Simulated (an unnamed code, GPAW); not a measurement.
## 1T-CrTe2 monolayer: converging a work function

Wanted: a convergence study on the slab 1T-CrTe2 monolayer.

Program: GPAW 26.7.0 and the unnamed code. Level of theory: unnamed-code plane waves; layer without images along its normal, relaxation of atoms and in-plane cell; PAW set soft_1, in the first sound run; inputs show where later runs differ. Results are calculated unless marked as measured.

## 1. Starting point

The cell holds 3 atoms: 2 Te and 1 Cr. Its edges and angles: a = 3.690 Å, b = 3.690 Å, c = 19.155 Å, α = 90.0°, β = 90.0°, γ = 120.0°. Vacuum lies along c.

## 2. Relaxation

The atoms are relaxed first, since the surface dipole, and with it the work function, follows the positions of the outer layers.

The input, input.yaml:

```yaml
crystal:
  lattice:
    - [3.69, 0.0, 0.0]
    - [-1.845, 3.19563374, 0.0]
    - [0.0, 0.0, 19.1553769996]
  atoms:
    - { symbol: Te, position: [0.6666666667, 0.3333333333, 0.4176373036] }
    - { symbol: Cr, position: [0.0, 0.0, 0.5], spin: 3.0 }
    - { symbol: Te, position: [0.3333333333, 0.6666666667, 0.5823626964] }
  periodic: [true, true, false]
magnetization:
  spin_polarized: true
kpoints:
  mp_grid: { grid: [9, 9, 1] }
hamiltonian:
  xc: pbe
  pseudopotentials: { kind: paw, paw: { folder: soft_1 } }
scf:
  occupations: { method: fermi_dirac, width: 0.05 }
relax:
  f_tol: 0.01
  max_steps: 90
  cell: {}
```

Launch:

```
dft run input.yaml --threads 4 --pin off --max-ram 8192MiB --backend cpu --events-out ev --progress --plain --runs-dir out
```

Numbers of over 12 decimals in the logs are rounded to 6 here.

Output:

```text
Warning: crystal.periodic: the lattice vector that does not repeat stood 0.000° off the slab's normal, 19.155 Å along it as the deck builds it. The run solves the slab on a vector along the normal, 30.111 Å long, with every atom where it was (on the deck's vector they left 16.00 Å outside them, and the widest stretch free of ions among them is 1.58 Å). A fractional position that the run reports is one of the run's ce [...]
crystal.periodic: the lattice vector that does not repeat stood 0.000° off the slab's normal, 19.155 Å along it as the deck builds it. The run solves the slab on a vector along the normal, 30.111 Å long, with every atom where it was (on the deck's vector they left 16.00 Å outside them, and the widest stretch free of ions among them is 1.58 Å). A fractional position that the run reports is one of the run's cell, which [...]
Engine: dft, x86_64-unknown-linux-gnu
Pseudopotentials: kind: paw
Pseudopotential: Te, paw, valence charge 16, recommended cutoff 420 eV (normal), soft_1/Te.paw
Pseudopotential: Cr, paw, valence charge 14, recommended cutoff 420 eV (normal), soft_1/Cr.paw
Functional definition: PBE
  parameter kappa = 0.804
  parameter beta = 0.066725
  exchange = pbe_x(kappa = kappa, mu = beta*pi^2/3)
  correlation = pbe_c(beta = beta)
Crystal: 3 atoms, lattice volume = 355.063 Å³
Basis set: ecut = 420 eV, 6953 PW (Γ), exchange–correlation on 50×50×432 points (8 copies of the dense FFT grid, shifted against one another)
Bands: 30, of which v1, the nominal top of the filled ones, is band 23 counted from 1 (22 counted from 0)
Symmetry: 12 space group operations
Space group: P-3m1 (ITA 164), of the structure as read, at distance tolerance 7.1e-5 Å
Magnetic group: BNS 164.85 (UNI 1315), of the structure as read, at distance tolerance 7.1e-5 Å
k-points: 12 of 81
Non-local potential: Te, projectors of the file, l = 0: 2, l = 1: 2, l = 2: 2, l = 3: 1
Non-local potential: Cr, projectors of the file, l = 0: 3, l = 1: 2, l = 2: 3, l = 3: 1
PAW form: soft (Blöchl's): semilocal exchange-correlation on the pseudo side does not see the compensation charge
PAW one-centre angular grid: Te, 590 points (default); XC on 64 Gauss nodes
PAW one-centre angular grid: Cr, 590 points (default); XC on 64 Gauss nodes
Initial density: superposition of atomic densities (neutral atoms: chi_scale 0, normalization atom)
Starting moments: Σ|m| = 3 μB on 1 of 3 sites
Initial wavefunctions: pseudopotential atomic-orbital guess
Functional: x = pbe(κ = 0.804, μ = 0.219515), c = pbe(β = 0.066725)
SCF iter   1: F=—  HF=-17338.925210 eV  |F-HF|=—  |Δ(HF+E_count)|=         —  Δρ=2.09e-2 (↑2.09e-2 ↓1.40e-2)  dr2=4.13e0  dr2_m=1.41e-1  M=2.203 μB ∫|m|=2.960 μB  β_m=0.30  ethr=3.10e-3  ⟨swp⟩=18.2  Hψ=5589  notcnv=0
Mixer restart at iter 1: flushing history
preconditioner: auto → LDOS  [metal: Δε(μ)=0.065 eV  Ē_g=8.086 eV  σ=0.050 eV  W_gap=0.31  n_scr=18 (ndim 8)  ℏωp=8.4 eV  f_vac=0.753  D(μ)=2.53/eV (n_scr^D=10)]
spin=Collinear: LDOS preconditioning applied to the charge; magnetization (m = ρ↑ − ρ↓) channel mixes plain (no charge-response kernel on spin).
SCF iter   2: F=—  HF=-17338.348590 eV  |F-HF|=—  |Δ(HF+E_count)|=   5.77e-1  Δρ=1.01e-2 (↑1.01e-2 ↓9.59e-3)  dr2=1.32e0  dr2_m=5.52e-2  M=2.228 μB ∫|m|=3.028 μB  β_m=0.46  ethr=3.10e-3  ⟨swp⟩=3.5  Hψ=1534  notcnv=0  defer=40
SCF iter   3: F=—  HF=-17338.251339 eV  |F-HF|=—  |Δ(HF+E_count)|=   9.73e-2  Δρ=3.70e-3 (↑2.15e-3 ↓3.70e-3)  dr2=5.28e-2  dr2_m=1.89e-2  M=2.272 μB ∫|m|=3.103 μB  β_m=0.59  ethr=2.87e-3  ⟨swp⟩=3.2  Hψ=1186  notcnv=0  defer=40
SCF iter   4: F=—  HF=-17338.274695 eV  |F-HF|=—  |Δ(HF+E_count)|=         —  Δρ=1.85e-3 (↑1.85e-3 ↓1.51e-3)  dr2=1.17e-3  dr2_m=8.83e-3  M=2.317 μB ∫|m|=3.199 μB  β_m=0.59  ethr=1.15e-4  ⟨swp⟩=3.2  Hψ=1753  notcnv=0  defer=46
SCF iter   5: F=—  HF=-17338.276099 eV  |F-HF|=—  |Δ(HF+E_count)|=   1.40e-3  Δρ=8.18e-4 (↑8.18e-4 ↓5.94e-4)  dr2=3.51e-4  dr2_m=1.58e-3  M=2.316 μB ∫|m|=3.207 μB  β_m=0.78  ethr=2.53e-6  ⟨swp⟩=3.6  Hψ=1550  notcnv=0  defer=46
SCF iter   6: F=—  HF=-17338.276116 eV  |F-HF|=—  |Δ(HF+E_count)|=   1.69e-5  Δρ=3.93e-5 (↑2.82e-5 ↓3.93e-5)  dr2=1.11e-5  dr2_m=1.01e-6  M=2.314 μB ∫|m|=3.211 μB  β_m=0.79  ethr=7.62e-7  ⟨swp⟩=3.4  Hψ=1667  notcnv=0  defer=46
SCF iter   7: F=—  HF=-17338.276129 eV  |F-HF|=—  |Δ(HF+E_count)|=   1.35e-5  Δρ=1.03e-5 (↑7.81e-6 ↓1.03e-5)  dr2=8.33e-7  dr2_m=8.77e-8  M=2.313 μB ∫|m|=3.211 μB  β_m=0.79  ethr=2.41e-8  ⟨swp⟩=3.7  Hψ=1564  notcnv=0  defer=46
SCF iter   8: F=—  HF=-17338.276131 eV  |F-HF|=—  |Δ(HF+E_count)|=   1.55e-6  Δρ=3.77e-6 (↑3.77e-6 ↓2.61e-6)  dr2=3.85e-8  dr2_m=2.40e-8  M=2.313 μB ∫|m|=3.211 μB  β_m=0.78  ethr=1.81e-9  ⟨swp⟩=3.2  Hψ=1410  notcnv=0  defer=46
SCF iter   9: F=-17338.276131 eV  HF=-17338.276131 eV  |F-HF|=1.16e-8  |Δ(HF+E_count)|=   1.29e-7  Δρ=7.12e-7 (↑5.53e-7 ↓7.12e-7)  dr2=9.68e-10  dr2_m=1.04e-9  M=2.313 μB ∫|m|=3.211 μB  ethr=8.37e-11  ⟨swp⟩=3.8  Hψ=3277  notcnv=0
SCF 1 converged in 9 iterations: F = -17338.276131 eV  dr2 = 9.68e-10
  greatest PAW one-centre occupation: 1.000 electrons in one spin orbital (limit 2), on the Cr atom at site 1 (counted from 0), in its partial waves of l = 0
relax step   1: F+E_penalty+E_count = -17338.27613097 eV  Δ(F+E_penalty+E_count) = +0.000e0 eV  max|allowed force component| = 6.454e-1 eV/Å  Δτ_max = 0.0000 Å  P = +1.790 N/m  Ω = 355.063 Å³  fix = [c, alpha, beta]  reactions: c +0.000 N/m  (9 SCF iters, dr2 threshold 1.00e-7 eV, accepted)
Crystal: 3 atoms, lattice volume = 354.287 Å³
Initial density: handed on by an earlier stage of this run
Starting moments: Σ|m| = 3 μB on 1 of 3 sites; this step starts from the density that it was given
Initial wavefunctions: those handed on with the density
iter 1 solved again at ethr=9.13e-5 eV; its pass at ethr=3.10e-3 eV (dr2=4.20e-2 eV) is discarded
SCF iter   1: F=—  HF=-17338.258591 eV  |F-HF|=—  |Δ(HF+E_count)|=         —  Δρ=5.33e-3 (↑5.33e-3 ↓4.43e-3)  dr2=3.32e-2  dr2_m=6.56e-2  M=2.601 μB ∫|m|=3.484 μB  β_m=0.30  ethr=9.13e-5  ⟨swp⟩=2.9  Hψ=5490  notcnv=0
preconditioner: auto → LDOS  [metal: Δε(μ)=0.077 eV  Ē_g=7.436 eV  σ=0.050 eV  W_gap=0.34  n_scr=18 (ndim 8)  ℏωp=8.4 eV  f_vac=0.745  D(μ)=1.52/eV (n_scr^D=8)]
spin=Collinear: LDOS preconditioning applied to the charge; magnetization (m = ρ↑ − ρ↓) channel mixes plain (no charge-response kernel on spin).
SCF iter   2: F=—  HF=-17338.267211 eV  |F-HF|=—  |Δ(HF+E_count)|=   8.62e-3  Δρ=3.60e-3 (↑3.60e-3 ↓3.18e-3)  dr2=1.32e-2  dr2_m=3.16e-2  M=2.602 μB ∫|m|=3.488 μB  β_m=0.61  ethr=7.21e-5  ⟨swp⟩=2.3  Hψ=1036  notcnv=0
[...]
SCF iter   6: F=-17338.330075 eV  HF=-17338.330075 eV  |F-HF|=9.33e-8  |Δ(HF+E_count)|=   5.41e-7  Δρ=2.82e-6 (↑2.63e-6 ↓2.82e-6)  dr2=4.04e-8  dr2_m=1.79e-8  M=2.490 μB ∫|m|=3.380 μB  ethr=6.52e-10  ⟨swp⟩=3.9  Hψ=3421  notcnv=0
SCF 3 converged in 6 iterations: F = -17338.330075 eV  dr2 = 4.04e-8
relax step   3: F+E_penalty+E_count = -17338.33007510 eV  Δ(F+E_penalty+E_count) = -5.194e-2 eV  max|allowed force component| = 5.205e-2 eV/Å  Δτ_max = 0.0876 Å  P = -0.116 N/m  Ω = 356.191 Å³  energy of the carried Pulay correction = -5.715e-5 eV  fix = [c, alpha, beta]  reactions: c -0.000 N/m  (6 SCF iters, dr2 threshold 3.00e-7 eV, accepted)
[...]
relax step   4: F+E_penalty+E_count = -17338.33047742 eV  Δ(F+E_penalty+E_count) = -4.023e-4 eV  max|allowed force component| = 4.083e-3 eV/Å  Δτ_max = 0.0088 Å  P = +0.014 N/m  Ω = 356.342 Å³  energy of the carried Pulay correction = -6.480e-5 eV  fix = [c, alpha, beta]  reactions: c +0.000 N/m  (5 SCF iters, dr2 threshold 1.69e-7 eV, accepted)
Initial wavefunctions: pseudopotential atomic-orbital guess (no wavefunctions were taken with the density)
iter 1 solved again at ethr=2.32e-6 eV; its pass at ethr=3.10e-3 eV (dr2=1.07e-3 eV) is discarded
SCF iter   1: F=—  HF=-17338.328538 eV  |F-HF|=—  |Δ(HF+E_count)|=         —  Δρ=3.85e-5 (↑3.85e-5 ↓2.22e-5)  dr2=3.42e-7  dr2_m=2.40e-7  M=2.474 μB ∫|m|=3.367 μB  β_m=0.65  ethr=2.32e-6  ⟨swp⟩=5.5  Hψ=7806  notcnv=0
eigensolver tolerance schedule: the retry pair's looser diagonalisation over-reported the residual by 3121.32 of it (diagonalisation noise at an unbounded share of the residual, at the tolerance the schedule requests for it); recorded, not acted on — ethr = c·dr2/N_el stays at c = 1.0e-1
preconditioner: auto → LDOS  [metal: Δε(μ)=0.075 eV  Ē_g=7.579 eV  σ=0.050 eV  W_gap=0.34  n_scr=14 (ndim 8)  ℏωp=8.3 eV  f_vac=0.753  D(μ)=2.11/eV (n_scr^D=8)]
spin=Collinear: LDOS preconditioning applied to the charge; magnetization (m = ρ↑ − ρ↓) channel mixes plain (no charge-response kernel on spin).
SCF iter   2: F=—  HF=-17338.330107 eV  |F-HF|=—  |Δ(HF+E_count)|=   1.57e-3  Δρ=1.37e-5 (↑1.37e-5 ↓8.15e-6)  dr2=1.63e-7  dr2_m=3.11e-8  M=2.474 μB ∫|m|=3.367 μB  β_m=0.54  ethr=7.44e-10  ⟨swp⟩=5.1  Hψ=2349  notcnv=0
SCF iter   3: F=—  HF=-17338.330380 eV  |F-HF|=—  |Δ(HF+E_count)|=   2.73e-4  Δρ=6.93e-6 (↑6.93e-6 ↓3.98e-6)  dr2=1.63e-8  dr2_m=8.58e-9  M=2.474 μB ∫|m|=3.367 μB  β_m=0.63  ethr=3.53e-10  ⟨swp⟩=3.4  Hψ=1425  notcnv=0  defer=1
SCF iter   4: F=—  HF=-17338.330502 eV  |F-HF|=—  |Δ(HF+E_count)|=   1.22e-4  Δρ=2.76e-6 (↑2.76e-6 ↓1.59e-6)  dr2=2.20e-9  dr2_m=1.31e-9  M=2.474 μB ∫|m|=3.367 μB  β_m=0.61  ethr=3.54e-11  ⟨swp⟩=4.3  Hψ=1607  notcnv=0  defer=1
SCF iter   5: F=—  HF=-17338.330544 eV  |F-HF|=—  |Δ(HF+E_count)|=   4.22e-5  Δρ=6.06e-7 (↑6.06e-7 ↓3.78e-7)  dr2=6.45e-10  dr2_m=7.50e-11  M=2.474 μB ∫|m|=3.367 μB  β_m=0.58  ethr=4.78e-12  ⟨swp⟩=4.0  Hψ=1572  notcnv=0  defer=2
SCF iter   6: F=—  HF=-17338.330544 eV  |F-HF|=—  |Δ(HF+E_count)|=   2.04e-8  Δρ=1.21e-7 (↑1.21e-7 ↓1.13e-7)  dr2=2.16e-10  dr2_m=9.55e-12  M=2.474 μB ∫|m|=3.367 μB  β_m=0.79  ethr=1.40e-12  ⟨swp⟩=4.8  Hψ=1565  notcnv=0  defer=3
SCF iter   7: F=—  HF=-17338.330544 eV  |F-HF|=—  |Δ(HF+E_count)|=   1.91e-7  Δρ=4.15e-8 (↑4.15e-8 ↓3.78e-8)  dr2=2.98e-11  dr2_m=4.29e-13  M=2.474 μB ∫|m|=3.367 μB  β_m=0.83  ethr=1.00e-12  ⟨swp⟩=2.7  Hψ=982  notcnv=0  defer=3
iter 8 met the thresholds in force, and the SCF goes on: an eigenvalue changes by 0.09 meV, over its tolerance of 0.05 meV (output.eigenvalues, Limitations)
SCF iter   8: F=-17338.330544 eV  HF=-17338.330544 eV  |F-HF|=1.75e-10  |Δ(HF+E_count)|=  3.64e-11  Δρ=1.54e-8 (↑1.54e-8 ↓7.83e-9)  dr2=2.54e-12  dr2_m=1.07e-13  M=2.474 μB ∫|m|=3.367 μB  β_m=0.78  ethr=1.00e-12  ⟨swp⟩=8.0  Hψ=3976  notcnv=0
iter 9 met the thresholds in force, and the SCF goes on: an eigenvalue changes by 0.53 meV, over its tolerance of 0.05 meV (output.eigenvalues, Limitations)
SCF iter   9: F=-17338.330544 eV  HF=-17338.330544 eV  |F-HF|=3.02e-10  |Δ(HF+E_count)|=  1.93e-10  Δρ=5.67e-9 (↑5.67e-9 ↓2.27e-9)  dr2=2.25e-13  dr2_m=2.24e-14  M=2.474 μB ∫|m|=3.367 μB  β_m=1.00  ethr=1.00e-12  ⟨swp⟩=5.1  Hψ=2938  notcnv=0
Mixer restart at iter 9: flushing history
SCF iter  10: F=-17338.330544 eV  HF=-17338.330544 eV  |F-HF|=7.28e-11  |Δ(HF+E_count)|=  3.53e-10  Δρ=9.45e-9 (↑9.45e-9 ↓3.62e-9)  dr2=7.32e-13  dr2_m=3.45e-14  M=2.474 μB ∫|m|=3.367 μB  ethr=1.00e-12  ⟨swp⟩=5.1  Hψ=2914  notcnv=0
SCF 5 converged in 10 iterations: F = -17338.330544 eV  dr2 = 7.32e-13
relax step   5: F+E_penalty+E_count = -17338.33054407 eV  Δ(F+E_penalty+E_count) = -6.665e-5 eV  max|allowed force component| = 4.094e-3 eV/Å  Δτ_max = 0.0000 Å  P = +0.013 N/m  Ω = 356.342 Å³  fix = [c, alpha, beta]  reactions: c +0.000 N/m  stress off target by 1.30e-2 N/m on what of the cell is left free  SCF on the basis re-selected at this cell (its energy is not comparable with the rows above)  (10 SCF iters)
basis re-selected at this cell: Δ(F+E_penalty+E_count) = -6.665e-5 eV, ΔP = -0.001 N/m vs the last step (what re-selecting the basis moved, of the pressure what is left beyond the Pulay correction that the steps carried, after the strain that the cell walked since its last selection, with what the two solves' SCF thresholds leave and, on support functions, any second-order correction that the steps lacked; it is no m [...]
SCF converged after 10 iterations
an eigenvalue changed by more than its tolerance at an iteration that met the thresholds in force, so the SCF went on 2 times, its first undamped step at iteration 9: the last check found none over its tolerance
Magnetization: 2.4740 μB (24.2370 up, 21.7630 down)
Absolute magnetization: 3.3708 μB (∫|ρ↑−ρ↓|, with the PAW one-centre terms)
Spin contamination: 0.2361 ħ² per cell (⟨S²⟩ above its minimum at these occupations)
Per-site moments (μB) at R_I (Å): [(-0.132324, 1.115550), (2.681239, 1.115550), (-0.132324, 1.115550)]
Free energy (F): -17338.330544 eV
Harris-Foulkes:  -17338.330544 eV  (|F-HF|=7.28e-11)
Internal energy: -17338.313233 eV  (E = F + TS)
E sigma→0 (E₀):  -17338.321888 eV
Entropy (-TS):   -0.017311 eV (-5.770 meV/atom)
Fermi energy:    -5.127893 eV
--- Per-component energies (eV) ---
  E_band       = -1429.719970
  E_kinetic    = 644.660860
  E_local      = -99039.238038  (includes V_loc(G=0)·N_el)
  E_nonlocal   = 179.390824
  E_hartree    = 49101.496735
  E_xc         = -358.586302
  E_vxc        = -348.276032  (∫ρ·V_xc dr)
  E_paw        = -10565.963979  (= ΣΔE_a)
  E_vpaw       = -1069.251987  (= ΣTr[D̂ρ^β])
  E_aug_tail   = 0.000979  (compensation charges beyond the density's cutoff)
  E_ewald      = 42699.925688
  E_smearing   = -0.017311  (= −TS)
  E_closure    = -0.000000  (closes the sum)
  Σ components = -17338.330544   (vs F -17338.330544, Δ=0.00e0)
--- Forces (eV/Å), atoms counted from 1 ---
  atom   1  Te    -0.00000000     0.00000000    -0.00409381
  atom   2  Cr     0.00000000     0.00000000     0.00000000
  atom   3  Te     0.00000000    -0.00000000     0.00409381
  max |Σ_I F_I| component: 2.63e-31 eV/Å
--- 2D stress c σ (N/m, compression-positive) ---
        0.012955      -0.000000      -0.000000
       -0.000000       0.012955      -0.000000
       -0.000000      -0.000000       0.000000
  P = ½ c Tr σ = 0.0130 N/m
--- Relaxed structure (4 steps of the walk, 4 accepted, 1 SCFs on fresh bases) ---
  F+E_penalty+E_count = -17338.33054407 eV   max|allowed force component| = 4.094e-3 eV/Å   (the final SCF, on the basis selected at the relaxed cell)
  cell:  # Å, volume = 356.3423 Å³
    - [3.696644, 0.0, 0]
    - [-1.848322, 3.201387, 0]
    - [0, 0, 30.110754]
  atoms:
    - { symbol: Te, position: [0.666667, 0.333333, 0.262923] }
    - { symbol: Cr, position: [0, 0, 0.318082] }
    - { symbol: Te, position: [0.333333, 0.666667, 0.373241] }
```

Run time: 13 s. Hardware: 4 threads of Intel Xeon 6975P-C (Granite Rapids), shared host; peak memory 0.89 GiB.

Relaxation path:

```tsv
step	energy less that of the first step (eV)	largest force component (eV/Å)	volume (Å³)
1	0.0000	0.6454	355.06
2	-0.0020	0.5608	354.29
3	-0.0539	0.0521	356.19
4	-0.0543	0.0041	356.34
5*	-0.0544	0.0041	356.34
```

Relaxation steps marked * repeat the geometry before them on a plane-wave basis chosen anew for their cell, so energy and pressure can jump there.

The run keeps the 12 symmetry operations that it works with, so distortions that break them were not tested.

```tsv
cell as run	before	after	change
a (Å)	3.690	3.697	+0.2 %
b (Å)	3.690	3.697	+0.2 %
```

The atoms that moved most (Å, along periodic axes as changes of fractional coordinates times the final cell, across vacuum about the mean position):

```tsv
atom	dx	dy	dz	length
Te1	0.000	0.000	-0.083	0.083
Te3	0.000	0.000	0.083	0.083
```

The relaxed structure:

```xyz
3
Lattice="3.6966 0.0000 0.0000 -1.8483 3.2014 0.0000 0.0000 0.0000 30.1108" Properties=species:S:1:pos:R:3
Te    1.8483    1.0671    7.9168
Cr    0.0000    0.0000    9.5777
Te    0.0000    2.1343   11.2386
```

Numbers from this step:

* free energy: -17338.3305 eV
* smearing term TS: 0.01731 eV
* magnetization: 2.474 μB
* absolute magnetization: 3.371 μB
* site moments: -0.1323, 2.681, -0.1323 μB
* symmetry operations: 12

Site moment by atom:

```tsv
atom	site moment (μB)
Te1	-0.13
Cr2	2.68
Te3	-0.13
```

The relaxation lowered the energy of the cell by 0.0544 eV.

## 3. The slab's potential

The work function is the vacuum plateau of the electrostatic potential less the Fermi level; a dipole layer lets the two faces have plateaus of their own.

This step: GPAW, PAW setups; slab in vacuum (GPAW 26.7.0).

The cell differs from the one that the last finished run ended in (c 30.111 → 19.322 Å).

The input, run.py:

```python
import json
import numpy as np
from ase import Atoms
from gpaw import GPAW, PW

slab = Atoms(
    ['Te', 'Cr', 'Te'],
    positions=[
        [1.84832, 1.06713, 8.00000],
        [-0.00000, 0.00000, 9.66088],
        [-0.00000, 2.13426, 11.32176]],
    cell=[[3.69664, 0.0, 0.0], [-1.84832, 3.20139, 0.0], [0.0, 0.0, 19.3218]],
    pbc=[True, True, False],
    magmoms=[0.0, 3.0, 0.0])

slab.calc = GPAW(mode=PW(400), xc='PBE', kpts={'size': (9, 9, 1), 'gamma': True},
                 occupations={'name': 'fermi-dirac', 'width': 0.05}, nbands='160%',
                 convergence={'density': 1e-05}, maxiter=200,
                 poissonsolver={'dipolelayer': 'xy'},
                 symmetry={'tolerance': 1e-3}, txt='slab.txt')
result = {}
energy = slab.get_potential_energy()
fermi = slab.calc.get_fermi_level()
v = slab.calc.get_electrostatic_potential().mean((0, 1)) - fermi
n = slab.calc.get_pseudo_density().mean((0, 1))
L = slab.cell[2, 2]
z = np.arange(len(v)) * L / len(v)
low, high = slab.positions[:, 2].min(), slab.positions[:, 2].max()
below, above = np.interp([low - 5.8, high + 5.8], z, v)
slopes = [np.interp(x, z, np.gradient(v, z)) for x in (low - 5.8, high + 5.8)]
eps = np.array([[slab.calc.get_eigenvalues(k, s) for k in range(len(slab.calc.get_ibz_k_points()))]
                for s in range(slab.calc.get_number_of_spins())]) - fermi
top, bottom = eps[eps < 0].max(), eps[eps > 0].min()
dipole = slab.get_dipole_moment()[2]
print(f'energy {energy:.4f} eV, Fermi level {fermi:.4f} eV, dipole {dipole:.5f} e A')
print(f'potential 5.8 A off the faces, from the Fermi level: lower {below:.4f} eV, upper {above:.4f} eV')
print(f'slope of the potential there: lower {slopes[0]:.5f}, upper {slopes[1]:.5f} eV/A')
print(f'nearest levels on the mesh: {top:.4f} and {bottom:.4f} eV')
print('magnetic moment', round(slab.get_magnetic_moment(), 3))
result.update(energy=energy, fermi=fermi, dipole=dipole, below=below, above=above, slopes=slopes, edges=[top, bottom],
              z=z.tolist(), v=v.tolist(), n=n.tolist(), positions=slab.positions.tolist(),
              forces=slab.get_forces(apply_constraint=False).tolist(), moments=slab.get_magnetic_moments().tolist())
json.dump(result, open('result.json', 'w'))
```

Launch:

```
OMP_NUM_THREADS=1 OPENBLAS_NUM_THREADS=1 python run.py
```

Output:

```text
energy -16.3159 eV, Fermi level -1.2809 eV, dipole -0.00090 e A
potential 5.8 A off the faces, from the Fermi level: lower 5.1573 eV, upper 5.1640 eV
slope of the potential there: lower 0.00006, upper -0.00006 eV/A
nearest levels on the mesh: -0.0382 and 0.0078 eV
magnetic moment 2.503
```

Numbers from this step:

```
dipole along the normal                    : -9.00e-4 e·Å
levels nearest the Fermi level on the mesh : -0.03823, 0.007771 eV from the Fermi level
upper work function                        : 5.164 eV
lower work function                        : 5.157 eV
site moments                               : -0.1294, 2.614, -0.1294 μB
sum of the site moments                    : 2.355 μB
```

The electrostatic potential energy of an electron (without an applied field's), less the Fermi level, planar mean by z:

```tsv
z (Å)	electrostatic potential energy of an electron (without an applied field's), less the Fermi level, planar mean (eV)
0.0	5.16
0.5	5.16
1.0	5.16
1.5	5.16
2.0	5.16
2.5	5.16
3.0	5.16
3.5	5.16
4.0	5.16
4.5	5.15
5.0	5.14
5.5	5.10
6.0	4.93
6.5	4.22
7.0	1.46
7.5	-7.65
8.0	-18.2
8.5	-8.81
9.0	-3.53
9.5	-8.70
10.0	-6.55
10.5	-3.85
11.0	-13.3
11.5	-16.3
12.0	-3.34
12.5	2.87
13.0	4.60
13.5	5.02
14.0	5.13
14.5	5.16
15.0	5.16
15.5	5.16
16.0	5.16
16.5	5.16
17.0	5.16
17.5	5.16
18.0	5.16
18.5	5.16
19.0	5.16
```

The pseudo valence density, planar mean by z:

```tsv
z (Å)	pseudo valence density, planar mean (e/Å³)
0.00	1.1e-6
0.43	1.1e-6
1.07	-9.6e-7
1.50	-9.0e-7
2.15	1.2e-6
2.58	1.7e-6
3.01	3.4e-6
3.65	1.4e-5
4.08	4.7e-5
4.72	2.8e-4
5.15	9.3e-4
5.58	0.00307
6.23	0.0187
6.66	0.0597
7.30	0.241
7.73	0.201
8.16	0.156
8.80	0.317
9.23	0.319
9.88	0.386
10.30	0.302
10.95	0.289
11.38	0.102
11.81	0.274
12.45	0.102
12.88	0.0338
13.53	0.00561
13.95	0.00168
14.38	5.1e-4
15.03	8.6e-5
15.46	2.7e-5
16.10	3.8e-6
16.53	6.3e-7
16.96	0
17.60	1.1e-6
18.03	1.1e-6
18.68	-9.8e-7
19.11	-9.9e-7
```

Site moment by atom:

```tsv
atom	site moment (μB)
Te1	-0.13
Cr2	2.61
Te3	-0.13
```

The potential is flat to 6.0e-5 eV/Å where it is read, so the vacuum is wide enough. The geometry is the other program's minimum; here the largest force on a free atom is 0.0059 eV/Å.

[end of part 1 of 2]

[Logs are printed without paths, hosts, clocks, repeated set-up lines and the standing remarks that a program may print on its own settings, such as how far it seeks lower states.]

[Hosts, paths, dates, database ids (printed as entryN), source tags and the programs' standing remarks are cut or masked in the printed files.]
